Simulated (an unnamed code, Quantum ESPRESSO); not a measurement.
# 2H-MoSe2, 1 layer, rectangular cell: the energy at a withheld member of a series

How the rows were computed: Quantum ESPRESSO 7.5, PBE, GBRV ultrasoft. Cell and atoms are first relaxed; each strained cell is then held, the other axis too, and the atoms relax in it. A periodic run with 15 Å of vacuum in the starting cell gives the vacuum levels, and bands follow along a path. The series steps strain along the first axis. Energies count from the lowest.

| strain along the first axis | energy (eV) |
| --- | --- |
| -4 % | 0.1174 |
| -3 % | 0.0641 |
| -2 % | 0.0277 |
| -1 % | 0.0068 |
| 0 % | 0.0000 |
| 1 % | 0.0061 |
| 2 % | 0.0242 |
| 3 % | 0.0534 |

**Question.** What is the energy at 4 %?

**Worked estimate.** The rows at 2 % and 3 % give a slope of (0.0534 − (0.0242))/(3 − (2)) = 0.0292, so a straight line gives 0.0826 eV. A parabola through these and the row at 1 % gives 0.0937 eV.

**Check.** 0.0927 eV. The line misses by −0.0101 and the parabola by +0.0010 eV. The parabola does better.

Caveats: Semilocal gaps are too small; the 1×1 cell can't ripple over many cells under compression as a free sheet would. No spin-orbit coupling.

Wall times in the study that this comes from, which may hold more runs than are used here (PBE, MoSe2, 6 atoms), all on 4 MPI ranks of Arm Neoverse V1, shared host:

| program | run | k-mesh | cutoff | runs | wall time |
| --- | --- | --- | --- | --- | --- |
| Quantum ESPRESSO's pw.x | relaxation of atoms | 10×6×1 | 50 Ry | 9 | 96 s to 7.7 min each |
| Quantum ESPRESSO's pw.x | SCF | 10×6×1 | 40 Ry | 9 | 65 to 82 s each |
| Quantum ESPRESSO's pp.x | post-processing | – | – | 9 | 1.1 s each |
| Quantum ESPRESSO's pw.x | bands at fixed density | – | 40 Ry | 9 | 2 to 2.3 min each |

Each time is that of one step. Some steps read the files of earlier runs, which need not all be listed here.
